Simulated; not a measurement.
## Simulated STM of WGe2P4, 2 layers, AA'

Aim: Tersoff-Hamann images and vacuum spectra of WGe2P4, 2 layers, AA'.

Main program and level: unnamed code; plane-wave DFT, PBE-D3(BJ), built-in PAW, in the first sound run; inputs show where later runs differ.

### 1. Starting point

The cell holds 14 atoms: 8 P, 4 Ge and 2 W. Cell: a = 3.580 Å, b = 3.580 Å, c = 72.396 Å, α = 90.0°, β = 90.0°, γ = 120.0°. Vacuum lies along c.

### 2. Relaxing the slab

The starting cell is a guess, so the in-plane lattice and the atoms are relaxed first, with the slab cut off from its images along the normal.

input.yaml

```yaml
crystal:
  lattice:
    - [3.58, 0.0, 0.0]
    - [-1.79, 3.1003709455, 0.0]
    - [0.0, 0.0, 72.3964326008]
  atoms:
    - { symbol: P, position: [0.0, 0.0, 0.3570617926] }
    - { symbol: Ge, position: [0.3333333333, 0.6666666667, 0.367470721] }
    - { symbol: P, position: [0.3333333333, 0.6666666667, 0.3978589587] }
    - { symbol: W, position: [0.0, 0.0, 0.417480628] }
    - { symbol: P, position: [0.3333333333, 0.6666666667, 0.4371022974] }
    - { symbol: Ge, position: [0.3333333333, 0.6666666667, 0.4674905351] }
    - { symbol: P, position: [0.0, 0.0, 0.4778994635] }
    - { symbol: P, position: [0.3333333333, 0.6666666667, 0.5221005365] }
    - { symbol: Ge, position: [0.0, 0.0, 0.5325094649] }
    - { symbol: P, position: [0.0, 0.0, 0.5628977026] }
    - { symbol: W, position: [0.3333333333, 0.6666666667, 0.582519372] }
    - { symbol: P, position: [0.0, 0.0, 0.6021410413] }
    - { symbol: Ge, position: [0.0, 0.0, 0.632529279] }
    - { symbol: P, position: [0.3333333333, 0.6666666667, 0.6429382074] }
  periodic: [true, true, false]
kpoints:
  mp_grid: { grid: [9, 9, 1] }
hamiltonian:
  xc: pbe
  dispersion: d3bj
scf:
  occupations: { method: fermi_dirac, width: 0.05 }
  convergence: { dr2_threshold: 1.0e-09 }
relax:
  f_tol: 0.015
  max_steps: 90
  cell: {}
output:
  write_potential: true
  write_density: true
  volumetric_format: npy
```

Command:

```
$ dft run input.yaml --threads 4 --pin off --max-ram 6144MiB --backend cpu --events-out ev --progress --plain --runs-dir out
```

Numbers of over 12 decimals in the logs are rounded to 6 here.

The log of the run:

```text
Warning: relax.cell: scf.convergence.dr2_threshold = 1e-9 eV is looser than the 1.48577218065e-10 eV advised for a relaxation that steers and ends on the stress (1e-10 eV for each atom of the cell: 14, times the square of relax.cell.stress_2d_tol = 0.05 N/m over 30.7 Å (the atoms' height at the walk's start and 5 Å past either face), 1.629e-2 GPa, over a crystal's default 0.05). What an SCF threshold leaves in a stress goes as its square root, and in the free energy as the threshold itself, and one threshold admits the most on a small cell: [figures from the program's tests cut] Set scf.convergence.dr2_threshold to 1.48577218065e-10 eV or tighter. [rest of the remark cut]
Engine: dft, aarch64-unknown-linux-gnu
Pseudopotentials: kind: paw
Pseudopotential: P, paw, valence charge 5, recommended cutoff 420 eV (normal), P.paw
Pseudopotential: Ge, paw, valence charge 14, recommended cutoff 420 eV (normal), Ge.paw
Pseudopotential: W, paw, valence charge 14, recommended cutoff 420 eV (normal), W.paw
Functional definition: PBE
  parameter kappa = 0.804
  parameter beta = 0.066725
  exchange = pbe_x(kappa = kappa, mu = beta*pi^2/3)
  correlation = pbe_c(beta = beta)
Crystal: 14 atoms, lattice volume = 803.552 Å³
Basis set: ecut = 420 eV, 15439 PW (Γ), exchange–correlation on 48×48×972 points (8 copies of the dense FFT grid, shifted against one another)
Bands: 76, of which v1, the nominal top of the filled ones, is band 62 counted from 1 (61 counted from 0)
Symmetry: 12 space group operations
Space group: P-3m1 (ITA 164), of the structure as read, at distance tolerance 9.3e-5 Å
k-points: 12 of 81
Non-local potential: P, projectors of the file, l = 0: 2, l = 1: 2, l = 2: 2
Non-local potential: Ge, projectors of the file, l = 0: 2, l = 1: 2, l = 2: 3, l = 3: 1
Non-local potential: W, projectors of the file, l = 0: 3, l = 1: 2, l = 2: 2, l = 3: 1
PAW form: soft (Blöchl's): semilocal exchange-correlation on the pseudo side does not see the compensation charge
PAW one-centre angular grid: P, 110 points (default); XC on 64 Gauss nodes
PAW one-centre angular grid: Ge, 590 points (default); XC on 64 Gauss nodes
PAW one-centre angular grid: W, 590 points (default); XC on 64 Gauss nodes
Initial density: superposition of atomic densities (neutral atoms: chi_scale 0, normalization atom), corrected by the library's trained network
Initial wavefunctions: pseudopotential atomic-orbital guess
Functional: x = pbe(κ = 0.804, μ = 0.219515), c = pbe(β = 0.066725)
SCF iter   1: F=—  HF=-43999.277324 eV  |F-HF|=—  |Δ(HF+E_count)|=         —  Δρ=3.93e-3  dr2=1.53e0  ethr=1.77e-3  ⟨swp⟩=12.6  Hψ=5805  notcnv=0  defer=8
preconditioner: auto → LDOS  [insulator: Δε(μ)=0.187 eV  Ē_g=8.239 eV  σ=0.050 eV  W_gap=0.66  n_scr=46 (ndim 8)  ℏωp=10.8 eV  f_vac=0.662  D(μ)=0.65/eV (n_scr^D=8)  ε∞_Penn≈2.7  β→1.0]
SCF iter   2: F=—  HF=-44004.956118 eV  |F-HF|=—  |Δ(HF+E_count)|=    5.68e0  Δρ=2.95e-2  dr2=2.12e2  ethr=1.24e-3  ⟨swp⟩=7.9  Hψ=2501  notcnv=0  defer=53  recentre
SCF iter   3: F=—  HF=-43999.201525 eV  |F-HF|=—  |Δ(HF+E_count)|=    5.75e0  Δρ=2.72e-3  dr2=8.07e-1  ethr=1.24e-3  ⟨swp⟩=6.3  Hψ=2258  notcnv=0  defer=45
SCF iter   4: F=—  HF=-43999.134931 eV  |F-HF|=—  |Δ(HF+E_count)|=   6.66e-2  Δρ=1.43e-3  dr2=1.82e-1  ethr=6.51e-4  ⟨swp⟩=3.2  Hψ=1372  notcnv=0  defer=47
SCF iter   5: F=—  HF=-43999.117173 eV  |F-HF|=—  |Δ(HF+E_count)|=   1.78e-2  Δρ=5.87e-4  dr2=1.36e-2  ethr=1.47e-4  ⟨swp⟩=4.2  Hψ=1595  notcnv=0  defer=46
SCF iter   6: F=—  HF=-43999.115622 eV  |F-HF|=—  |Δ(HF+E_count)|=   1.55e-3  Δρ=3.41e-4  dr2=3.31e-3  ethr=1.10e-5  ⟨swp⟩=2.9  Hψ=1438  notcnv=0  defer=46
SCF iter   7: F=—  HF=-43999.115674 eV  |F-HF|=—  |Δ(HF+E_count)|=   5.23e-5  Δρ=2.01e-4  dr2=1.43e-3  ethr=2.67e-6  ⟨swp⟩=3.2  Hψ=1726  notcnv=0  defer=46
SCF iter   8: F=—  HF=-43999.115465 eV  |F-HF|=—  |Δ(HF+E_count)|=   2.09e-4  Δρ=8.38e-5  dr2=4.89e-4  ethr=1.16e-6  ⟨swp⟩=2.5  Hψ=1253  notcnv=0  defer=46
SCF iter   9: F=—  HF=-43999.115454 eV  |F-HF|=—  |Δ(HF+E_count)|=   1.16e-5  Δρ=4.86e-5  dr2=3.07e-4  ethr=3.94e-7  ⟨swp⟩=1.8  Hψ=1147  notcnv=0  defer=46
SCF iter  10: F=—  HF=-43999.115431 eV  |F-HF|=—  |Δ(HF+E_count)|=   2.28e-5  Δρ=2.15e-5  dr2=7.03e-6  ethr=2.48e-7  ⟨swp⟩=2.8  Hψ=1246  notcnv=0  defer=46
SCF iter  11: F=—  HF=-43999.115689 eV  |F-HF|=—  |Δ(HF+E_count)|=   2.58e-4  Δρ=7.17e-6  dr2=7.51e-7  ethr=5.67e-9  ⟨swp⟩=3.2  Hψ=1999  notcnv=0  defer=46
SCF iter  12: F=—  HF=-43999.115689 eV  |F-HF|=—  |Δ(HF+E_count)|=   2.85e-7  Δρ=3.10e-6  dr2=2.60e-7  ethr=6.06e-10  ⟨swp⟩=3.0  Hψ=1928  notcnv=0  defer=46
SCF iter  13: F=—  HF=-43999.115689 eV  |F-HF|=—  |Δ(HF+E_count)|=   3.14e-8  Δρ=8.45e-7  dr2=4.75e-9  ethr=2.10e-10  ⟨swp⟩=3.3  Hψ=1645  notcnv=0  defer=46
SCF iter  14: F=—  HF=-43999.115689 eV  |F-HF|=—  |Δ(HF+E_count)|=   1.07e-8  Δρ=3.86e-7  dr2=2.71e-9  ethr=1.00e-12  ⟨swp⟩=13.6  Hψ=8284  notcnv=0
SCF iter  15: F=-43999.115689 eV  HF=-43999.115689 eV  |F-HF|=9.31e-10  |Δ(HF+E_count)|=   1.89e-9  Δρ=1.88e-7  dr2=9.73e-10  ethr=1.00e-12  ⟨swp⟩=10.0  Hψ=7157  notcnv=0
SCF 1 converged in 15 iterations: F = -43999.115689 eV  dr2 = 9.73e-10
  greatest PAW one-centre occupation: 1.000 electrons in one spin orbital (limit 2), on the W atom at site 10 (counted from 0), in its partial waves of l = 0
relax step   1: F+E_penalty+E_count = -43999.11568908 eV  Δ(F+E_penalty+E_count) = +0.000e0 eV  max|allowed force component| = 3.107e0 eV/Å  Δτ_max = 0.0000 Å  P = +3.548 N/m  Ω = 803.552 Å³  fix = [c, alpha, beta]  reactions: c +0.000 N/m  (15 SCF iters, accepted)
Crystal: 14 atoms, lattice volume = 788.883 Å³
Basis set: ecut = 420 eV, 15247 PW (Γ), exchange–correlation on 48×48×972 points (8 copies of the dense FFT grid, shifted against one another)
Initial density: handed on by an earlier stage of this run
Initial wavefunctions: those handed on with the density
iter 1 solved again at ethr=4.03e-4 eV; its pass at ethr=3.10e-3 eV (dr2=5.00e-1 eV) is discarded
SCF iter   1: F=—  HF=-44001.500166 eV  |F-HF|=—  |Δ(HF+E_count)|=         —  Δρ=6.15e-3  dr2=4.92e-1  ethr=4.03e-4  ⟨swp⟩=2.9  Hψ=6460  notcnv=0
preconditioner: auto → LDOS  [insulator: Δε(μ)=0.307 eV  Ē_g=8.241 eV  σ=0.050 eV  W_gap=0.60  n_scr=46 (ndim 8)  ℏωp=10.9 eV  f_vac=0.657  D(μ)=1.03/eV (n_scr^D=10)  ε∞_Penn≈2.8  β→1.0]
SCF iter   2: F=—  HF=-44001.794090 eV  |F-HF|=—  |Δ(HF+E_count)|=   2.94e-1  Δρ=6.61e-3  dr2=2.67e0  ethr=3.97e-4  ⟨swp⟩=6.9  Hψ=3170  notcnv=0  defer=27  recentre
[...]
relax step   6: F+E_penalty+E_count = -44001.90665017 eV  Δ(F+E_penalty+E_count) = -2.292e-3 eV  max|allowed force component| = 6.336e-2 eV/Å  Δτ_max = 0.0640 Å  P = +0.070 N/m  Ω = 767.000 Å³  energy of the carried Pulay correction = +2.549e-3 eV  fix = [c, alpha, beta]  reactions: c +0.000 N/m  (13 SCF iters, accepted)
[...]
relax step   7: F+E_penalty+E_count = -44001.90799952 eV  Δ(F+E_penalty+E_count) = -1.349e-3 eV  max|allowed force component| = 6.462e-3 eV/Å  Δτ_max = 0.0189 Å  P = +0.033 N/m  Ω = 765.754 Å³  energy of the carried Pulay correction = +2.638e-3 eV  fix = [c, alpha, beta]  reactions: c +0.000 N/m  (11 SCF iters, accepted)
Initial wavefunctions: pseudopotential atomic-orbital guess (no wavefunctions were taken with the density)
iter 1 solved again at ethr=1.42e-6 eV; its pass at ethr=3.10e-3 eV (dr2=1.76e-3 eV) is discarded
SCF iter   1: F=—  HF=-44001.905604 eV  |F-HF|=—  |Δ(HF+E_count)|=         —  Δρ=3.22e-5  dr2=1.23e-6  ethr=1.42e-6  ⟨swp⟩=4.8  Hψ=9535  notcnv=0
eigensolver tolerance schedule: the retry pair's looser diagonalisation over-reported the residual by 1434.91 of it (diagonalisation noise at 1.93 of the residual, at the tolerance the schedule requests for it); recorded, not acted on — ethr = c·dr2/N_el stays at c = 1.0e-1
preconditioner: auto → LDOS  [insulator: Δε(μ)=0.338 eV  Ē_g=8.100 eV  σ=0.050 eV  W_gap=0.92  n_scr=46 (ndim 8)  ℏωp=11.1 eV  f_vac=0.642  D(μ)=0.07/eV (n_scr^D=2)  ε∞_Penn≈2.9  β→1.0]
SCF iter   2: F=—  HF=-44001.905894 eV  |F-HF|=—  |Δ(HF+E_count)|=   2.89e-4  Δρ=9.27e-6  dr2=6.08e-7  ethr=9.91e-10  ⟨swp⟩=5.3  Hψ=3196  notcnv=0
SCF iter   3: F=—  HF=-44001.905893 eV  |F-HF|=—  |Δ(HF+E_count)|=   2.58e-7  Δρ=4.65e-6  dr2=1.24e-6  ethr=4.90e-10  ⟨swp⟩=3.1  Hψ=1882  notcnv=0
SCF iter   4: F=—  HF=-44001.905893 eV  |F-HF|=—  |Δ(HF+E_count)|=   1.41e-7  Δρ=2.87e-6  dr2=3.56e-7  ethr=4.90e-10  ⟨swp⟩=3.0  Hψ=1488  notcnv=0
SCF iter   5: F=—  HF=-44001.905893 eV  |F-HF|=—  |Δ(HF+E_count)|=   5.31e-8  Δρ=9.70e-7  dr2=3.77e-8  ethr=2.87e-10  ⟨swp⟩=2.5  Hψ=1588  notcnv=0
SCF iter   6: F=—  HF=-44001.905893 eV  |F-HF|=—  |Δ(HF+E_count)|=   7.12e-9  Δρ=3.18e-7  dr2=5.99e-9  ethr=3.04e-11  ⟨swp⟩=3.9  Hψ=1956  notcnv=0
SCF iter   7: F=-44001.905893 eV  HF=-44001.905893 eV  |F-HF|=9.97e-10  |Δ(HF+E_count)|=  1.46e-11  Δρ=1.31e-7  dr2=2.58e-10  ethr=1.00e-12  ⟨swp⟩=15.2  Hψ=8523  notcnv=0
SCF 8 converged in 7 iterations: F = -44001.905893 eV  dr2 = 2.58e-10
relax step   8: F+E_penalty+E_count = -44001.90589314 eV  Δ(F+E_penalty+E_count) = +2.106e-3 eV  max|allowed force component| = 6.341e-3 eV/Å  Δτ_max = 0.0000 Å  P = +0.011 N/m  Ω = 765.754 Å³  fix = [c, alpha, beta]  reactions: c +0.000 N/m  stress off target by 1.13e-2 N/m on what of the cell is left free  SCF on the basis re-selected at this cell (its energy is not comparable with the rows above)  (7 SCF iters)
basis re-selected at this cell: Δ(F+E_penalty+E_count) = +2.106e-3 eV, ΔP = -0.022 N/m vs the last step (what re-selecting the basis moved, of the pressure what is left beyond the Pulay correction that the steps carried, after the strain that the cell walked since its last selection, with what the two solves' SCF thresholds leave and, on support functions, any second-order correction that the steps lacked; it is no m [...]
WARN: The output density's exchange-correlation potential varies sharply where the density is thin. Do not read a vacuum level from v_tot or v_xc, or from such a field of the output density. On a cell that repeats whose density bears no net charge and no dipole along the vacuum's axis use v_es (v_loc + v_h of the components); under efield.dipole_correction with no amplitude use v_es + v_field, which holds any externa [...]
SCF converged after 7 iterations
Free energy (F): -44001.905893 eV
Harris-Foulkes:  -44001.905893 eV  (|F-HF|=9.97e-10)
Internal energy: -44001.905060 eV  (E = F + TS)
E sigma→0 (E₀):  -44001.905477 eV
Entropy (-TS):   -0.000833 eV (-0.059 meV/atom)
Fermi energy:    -4.874760 eV
--- Per-component energies (eV) ---
  E_band       = -2753.357686
  E_kinetic    = 1914.630028
  E_local      = -1317993.566302  (includes V_loc(G=0)·N_el)
  E_nonlocal   = 1952.801622
  E_hartree    = 657083.481083
  E_xc         = -1330.011894
  E_vxc        = -1224.829291  (∫ρ·V_xc dr)
  E_paw        = -29763.791341  (= ΣΔE_a)
  E_vpaw       = -1569.348222  (= ΣTr[D̂ρ^β])
  E_aug_tail   = 0.001125  (compensation charges beyond the density's cutoff)
  E_ewald      = 644139.702441
  E_disp       = -5.151823  (pairwise vdW)
  E_smearing   = -0.000833  (= −TS)
  E_closure    = 0.000000  (closes the sum)
  Σ components = -44001.905893   (vs F -44001.905893, Δ=0.00e0)
--- Forces (eV/Å), atoms counted from 1 ---
  atom   1  P      0.00000000    -0.00000000     0.00634132
  atom   2  Ge     0.00000000     0.00000000    -0.00198806
  atom   3  P     -0.00000000    -0.00000000     0.00053122
  atom   4  W      0.00000000    -0.00000000    -0.00149651
  atom   5  P      0.00000000    -0.00000000    -0.00190619
  atom   6  Ge     0.00000000     0.00000000    -0.00043165
  atom   7  P      0.00000000    -0.00000000    -0.00409095
  atom   8  P      0.00000000     0.00000000     0.00409095
  atom   9  Ge     0.00000000     0.00000000     0.00043165
  atom  10  P      0.00000000     0.00000000     0.00190619
  atom  11  W      0.00000000     0.00000000     0.00149651
  atom  12  P     -0.00000000     0.00000000    -0.00053122
  atom  13  Ge     0.00000000     0.00000000     0.00198806
  atom  14  P      0.00000000     0.00000000    -0.00634132
  max |Σ_I F_I| component: 1.85e-17 eV/Å
--- 2D stress c σ (N/m, compression-positive) ---
        0.011255      -0.000000       0.000000
       -0.000000       0.011255       0.000000
        0.000000       0.000000       0.000000
  P = ½ c Tr σ = 0.0113 N/m
--- Band table (eV; the first three rows and the last of 12) ---
  k-point 0: bands = [... 58 lower, -5.6562, -5.6562, -5.5734, -5.0108, -2.4803, -2.4803, -2.4745, -2.4745, ... 10 higher]
  k-point 1: bands = [... 58 lower, -5.9885, -5.9559, -5.5483, -5.1983, -2.8894, -2.8141, -2.7831, -2.5495, ... 10 higher]
  k-point 2: bands = [... 58 lower, -6.5544, -6.2158, -5.9018, -5.8370, -3.5276, -3.2970, -3.2170, -2.9199, ... 10 higher]
  k-point 11: bands = [... 58 lower, -6.4307, -6.4307, -5.3829, -5.3603, -4.6728, -4.6728, -4.0294, -4.0294, ... 10 higher]
  the weakly bound empty levels are not read free of the cell's end (no_gap_told)
--- Relaxed structure (7 steps of the walk, 7 accepted, 1 SCFs on fresh bases) ---
  F+E_penalty+E_count = -44001.90589314 eV   max|allowed force component| = 6.341e-3 eV/Å   (the final SCF, on the basis selected at the relaxed cell)
  cell:  # Å, volume = 765.7538 Å³
    - [3.494787, 0, 0]
    - [-1.747393, 3.026574, 0]
    - [0, 0, 72.3964326008]
  atoms:
    - { symbol: P, position: [4.585790639197614e-18, -6.021735776390823e-17, 0.346263] }
    - { symbol: Ge, position: [0.333333, 0.666667, 0.361604] }
    - { symbol: P, position: [0.333333, 0.666667, 0.393655] }
    - { symbol: W, position: [7.293375694213112e-18, -5.4802187653877234e-17, 0.412948] }
    - { symbol: P, position: [0.333333, 0.666667, 0.432243] }
    - { symbol: Ge, position: [0.333333, 0.666667, 0.464264] }
    - { symbol: P, position: [9.982068714795136e-18, -4.9424801612713186e-17, 0.479589] }
    - { symbol: P, position: [0.333333, 0.666667, 0.520411] }
    - { symbol: Ge, position: [1.0645881274606165e-17, -4.809717649309113e-17, 0.535736] }
    - { symbol: P, position: [1.1351576222498378e-17, -4.66857865973067e-17, 0.567757] }
    - { symbol: W, position: [0.333333, 0.666667, 0.587052] }
    - { symbol: P, position: [1.1068240576662156e-17, -4.7252457888979145e-17, 0.606345] }
    - { symbol: Ge, position: [1.1786830031940116e-17, -4.5815278978423215e-17, 0.638396] }
    - { symbol: P, position: [0.333333, 0.666667, 0.653737] }
```

Run time: 2.8 min. Hardware: 4 threads of Arm Neoverse V1, shared host; peak memory 2 GiB; 11 min of CPU time.

The steps of the relaxation:

| step | energy less that of the first step (eV) | largest force component (eV/Å) | volume (Å³) |
| --- | --- | --- | --- |
| 1 | 0.0000 | 3.1069 | 803.55 |
| 2 | -2.2674 | 1.1310 | 788.88 |
| 3 | -2.6523 | 0.3099 | 772.99 |
| 4 | -2.7583 | 0.1299 | 769.49 |
| 5 | -2.7887 | 0.0661 | 765.42 |
| 6 | -2.7910 | 0.0634 | 767.00 |
| 7 | -2.7923 | 0.0065 | 765.75 |
| 8* | -2.7902 | 0.0063 | 765.75 |

Relaxation steps marked * repeat the geometry before them on a plane-wave basis chosen anew for their cell, so energy and pressure can jump there.

Forces are held to the 12 operations that the run works with; a distortion that breaks them can't arise in this run.

| cell as run | before | after | change |
| --- | --- | --- | --- |
| a (Å) | 3.580 | 3.495 | -2.4 % |
| b (Å) | 3.580 | 3.495 | -2.4 % |

The atoms that moved most (Å, along periodic axes as changes of fractional coordinates times the final cell, across vacuum about the mean position):

| atom | dx | dy | dz | length |
| --- | --- | --- | --- | --- |
| P14 | 0.000 | 0.000 | 0.782 | 0.782 |
| P1 | 0.000 | 0.000 | -0.782 | 0.782 |
| Ge2 | 0.000 | 0.000 | -0.425 | 0.425 |
| Ge13 | 0.000 | 0.000 | 0.425 | 0.425 |
| P10 | 0.000 | 0.000 | 0.352 | 0.352 |
| P5 | 0.000 | 0.000 | -0.352 | 0.352 |
| W4 | 0.000 | 0.000 | -0.328 | 0.328 |
| W11 | 0.000 | 0.000 | 0.328 | 0.328 |

This step gave:

* energy at zero smearing: -44001.9055 eV

The lattice constant a goes from 3.580 to 3.495 Å.

(Part 1 of 4 ends here.)

[Logs are printed without paths, hosts, clocks, repeated set-up lines and the standing remarks that a program may print on its own settings, such as how far it seeks lower states.]

[Hosts, paths, dates, database ids (printed as entryN), source tags and the programs' standing remarks are cut or masked in the printed files.]
